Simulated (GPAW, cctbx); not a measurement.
# BiTe: deformation density and structure factors from DFT

Aim: compute the bonding part of the density of BiTe, find which reflections carry it, and see how it biases an ordinary refinement.

The structure was built from the rock-salt structure type, with a starting volume within about 10 % of a database entry's, and then relaxed; it need not be the stable form. All numbers below are calculated.

### 1. Relax the structure

The density hangs on the geometry, so cell and atoms are relaxed first, with the symmetry held. The cutoff is set higher than for the density because stress converges slowly with plane waves.

Settings: GPAW 26.7.0, PBE, 570 eV, 5×5×5 k-points, Fermi–Dirac width 0.1 eV, BFGS to 0.03 eV/Å.

```text
cell
1.0
     0.000000000    3.238895846    3.238895846
     3.238895846    0.000000000    3.238895846
     3.238895846    3.238895846    0.000000000
Bi Te
1 1
Direct
0.000000000 0.000000000 0.000000000
0.500000000 0.500000000 0.500000000
```

```console
$ OMP_NUM_THREADS=1 mpirun -n 4 gpaw python run.py > gpaw.log
```

```text
BFGS:    0       -8.047372        0.062287
BFGS:    1       -8.047523        0.047647
BFGS:    2       -8.047788        0.003578
cell  4.5892 4.5892 4.5892  60.00 60.00 60.00
volume 68.342 A^3, largest force 0.000 eV/A, largest stress 0.02 GPa
```

After 2 steps the volume has changed by +0.6 % and the energy by 0.000 eV; the largest stress left is 0.02 GPa. It took 19 s on 4 cores of Arm Neoverse N1 (shared host), peak memory 0.68 GiB.

Relaxed structure: Fm-3m (no. 225), a = 6.4901 Å, b = 6.4901 Å, c = 6.4901 Å, α = 90.00°, β = 90.00°, γ = 90.00°.

| atom | mult. | x | y | z |
| --- | --- | --- | --- | --- |
| Bi1 | 4 | 0 | 0 | 0 |
| Te1 | 4 | 1/2 | 0 | 0 |

### 2. The all-electron density

X-rays see the whole electron density, so the PAW density is rebuilt with its core regions. Subtracting spherical free atoms from the same code cancels the cores and leaves the deformation density Δρ, the part due to bonding.

Settings: PBE, 450 eV, 6×6×6 k-points, Fermi–Dirac width 0.1 eV; primitive cell of 2 atoms.

```console
$ OMP_NUM_THREADS=1 mpirun -n 4 gpaw python run.py > gpaw.log
```

```text
|iter:   1|       0s |   -8.006058 | -0.43 |       |
|iter:   2|       0s |   -8.006640 | -2.45 | -1.56 |
|iter:   3|       0s |   -8.000113c| -2.80 | -1.60 |
...
|iter:   7|       2s |   -8.003282c| -5.93 | -3.79 |
|iter:   8|       2s |   -8.003283c| -6.65 | -4.36c|
|iter:   9|       3s |   -8.003283c| -7.58c| -5.03c|
```

```text
grid (48, 48, 48)  electrons 135.000  moved by bonding 0.244 e
deformation density beyond 0.5 A of the nuclei: max 0.036, min -0.028 e/A^3
atom        x       y       z   Voronoi charge  moment
Bi1    0.0000  0.0000  0.0000      0.117       0.00
Te2    0.5000  0.5000  0.5000     -0.117       0.00
mean inner potential of superposed free atoms 17.070 V
total magnetic moment 0.000 muB
```

Deformation density in a plane through the shortest contact of the Bi atom at the origin, in 0.01 e/Å³ (clipped at ±99); x from -1.6 to 4.8 Å, y from 2.4 down to -2.4 Å:

```text
  1   1   0   0   1   0   0   1   0  -1  -1   1   0  -2  -1   1
  0   0   1   2   3   2   1   0   0   0   0   1   1   0   0   0
  0   0   1   3   3   2   0   0   0   0   2   3   3   1   0   0
  0   0   0   0   1   0  -1   0   0   1   1   3   2   1   0   0
  1  -1  -2   1   1  -1  -2   0   1   0   0   0   0   0   1   1
  2   0   1  -2   .   0  -1   2   3   1  -2   .  -1   0   2   2
  3   0   1   .   .   0   0   2   3   2  -1   .   .   0   3   3
  2   0   0  -2   .   0  -1   2   3   1  -1   .  -1   0   2   2
  1  -1  -2   1   1  -1  -2   0   1   0   0   0   0   0   1   1
  0   0   0   0   1   0  -1   0   0   1   1   3   2   1   0   0
  0   0   1   3   3   2   0   0   0   0   2   3   3   1   0   0
  0   0   1   2   3   2   1   0   0   0   0   1   1   0   0   0
  1   1   0   0   1   0   0   1   0  -1  -2   1   0  -2  -1   1
```

Atoms in or within 0.15 Å of the plane: Bi (0.0, 0.0), Te (3.2, 0.0) Å. Dots mark points within about 0.45 Å of a nucleus; large values next to them are atomic features.

Te gains most (-0.12 e) and Bi loses most (+0.12 e), as electronegativity suggests. Such charges fall far short of formal ones, since overlapping free atoms already put density on their neighbours. Along the shortest contact from the Bi atom at the map's origin, Bi–Te at 3.25 Å, Δρ is +0.03 e/Å³ at the midpoint and highest, +0.04, 1.72 Å from Bi (points within 0.5 Å of a nucleus left out): little piles up between the atoms. Point values carry grid noise of about 0.01 e/Å³. The run needed 9 iterations, 9.8 s.

### 3. Structure factors

The Fourier components of Δρ, added to those of the free atoms, give the static X-ray structure factors; the Mott–Bethe relation turns them into the Fourier components V of the potential that fast electrons feel.

```text
static structure factors of the conventional cell: F in electrons, V (Mott-Bethe) in volts
   h  k  l      d  |F| table  |F| free   |F| DFT   change   |V| free  |V| DFT  change %
   1  1  1  3.7471   119.130   118.836   118.560   -0.276     1.216    1.281      5.4
   0  2  0  3.2450   474.392   474.351   474.422    0.072    11.591   11.578     -0.1
   0  2  2  2.2946   437.169   437.178   436.874   -0.304     9.077    9.104      0.3
   1  3  1  1.9568   109.498   109.374   109.559    0.186     0.939    0.927     -1.3
   2  2  2  1.8735   410.768   410.776   410.412   -0.364     7.605    7.627      0.3
   0  4  0  1.6225   389.988   389.958   390.503    0.545     6.623    6.599     -0.4
   1  3  3  1.4889   102.082   102.071   102.112    0.040     0.815    0.814     -0.2
   0  4  2  1.4512   372.693   372.614   372.788    0.173     5.911    5.905     -0.1
   2  4  2  1.3248   357.809   357.699   357.723    0.024     5.364    5.364     -0.0
   3  3  3  1.2490    96.518    96.458    96.431   -0.027     0.720    0.721      0.1
   1  5  1  1.2490    96.518    96.458    96.400   -0.058     0.720    0.722      0.2
   0  4  4  1.1473   333.075   332.985   333.010    0.025     4.569    4.568     -0.0
   1  5  3  1.0970    92.153    92.001    91.943   -0.057     0.646    0.647      0.2
   2  4  4  1.0817   322.600   322.544   322.532   -0.012     4.266    4.266      0.0
```

The largest X-ray change is +0.55 e on 040, 0.1 % of |F|. For electrons V goes as (Z − F)/g², so a change of F counts against Z − F, which is small at low angle and wherever the atoms' terms cancel: |V| of 111 moves by +5.4 % (1.22 to 1.28 V) against -0.2 % in |F|. The tabulated Hartree–Fock atoms differ from the free DFT atoms by up to 0.29 e, so the choice of reference atom matters too.

### 4. The functional ladder

The same geometry is run with other functionals, to see whether the bonding signal is larger than the spread between approximations. Free atoms are LDA for LDA and PBE otherwise; meta-GGAs and hybrids keep PBE cores. Any other changed setting is in the row's label.

```csv
run,ΔF 040 (e),ΔF 222 (e),ΔF 022 (e),q(Te) (e),moved (e),time
PBE,+0.545,-0.364,-0.304,-0.117,0.244,9.8 s
LDA,+0.520,-0.362,-0.302,-0.104,0.232,10 s
revPBE,+0.562,-0.364,-0.309,-0.123,0.258,9.8 s
r2SCAN,+0.544,-0.469,-0.366,-0.133,0.279,19 s
PBE 300 eV,+0.512,-0.392,-0.325,-0.115,0.231,7.2 s
PBE 650 eV,+0.547,-0.361,-0.302,-0.117,0.247,12 s
PBE 2×2×2,+0.514,-0.327,-0.197,-0.333,0.419,7.5 s
PBE 150 eV (unsound),+0.492,-0.420,-0.349,-0.109,0.232,6.5 s
```

At the base's settings ΔF(040) spans +0.520 to +0.562 e, a spread of 8 % of the PBE value; over the three listed reflections the spread is at most 29 %, so the sign holds and the size hangs on the functional. The run marked unsound (cutoff far too low) misses ΔF(040) by 0.053 e. Times are from shared hosts.

### 5. What a spherical-atom refinement makes of it

Routine crystallography fits spherical atoms. To see the bias, intensities are simulated from tabulated atoms plus the DFT change ΔF, so that bonding alone can misfit (2276 reflections of the full sphere, merged to the counts below, to 0.5 Å, 0.5 % proportional noise plus counting noise, assumed isotropic U as listed, Δρ smeared by the mean U) and refined with cctbx over different ranges.

```csv
range,data,R1,GooF,U Bi1 (true 0.0068),U Te1 (true 0.0082),largest shift (Å),"Δρ max, min (e/Å³)"
all data,84,0.0013,1.01,0.0068,0.0082,0.0000,"0.11, -0.22"
"low resolution, d > 0.84",25,0.0011,0.85,0.0067,0.0081,0.0000,"0.07, -0.04"
"high order, d < 0.75",53,0.0016,1.07,0.0068,0.0082,0.0000,"0.15, -0.17"
"occupancies free, d > 0.7",38,0.0011,0.93,0.0068,0.0082,0.0000,"0.06, -0.08"
```

With all data GooF is 1.01, so at this noise the bonding hardly shows; the top residual peak, near noise level, lies 1.51 Å from Te and 1.74 Å from Bi. No U is off by more than 3 s.u. at low resolution. Symmetry fixes every coordinate, so the shifts are zero by construction. With Bi1 held at 1 and the scale free, the other occupancies refine to Te1 1.000(0.001), within three s.u. of full.

### 6. Answer

Bonding moves 0.24 e in the primitive cell of BiTe and changes the structure factors of the conventional cell in the table above by at most 0.55 e (040, 0.1 %), and among reflections above 2 % of the strongest by up to 0.2 % (111). The shortest bond, Bi–Te, has Δρ = +0.03 e/Å³ at its midpoint. At the base's settings ΔF(040) spans +0.520 to +0.562 e, a spread of 8 % of the PBE value; over the three listed reflections the spread is at most 29 %, so the sign holds and the size hangs on the functional. With all data GooF is 1.01, so at this noise the bonding hardly shows. Limits: static density, frozen cores, no spin–orbit coupling.

[Outputs are excerpts: Python notices, other lines and further rows are left out; steps that failed or that the build refused (PBEsol, TPSS) are not shown.]

[Logs are printed without paths, hosts, clocks, repeated set-up lines and the standing remarks that a program may print on its own settings, such as how far it seeks lower states.]
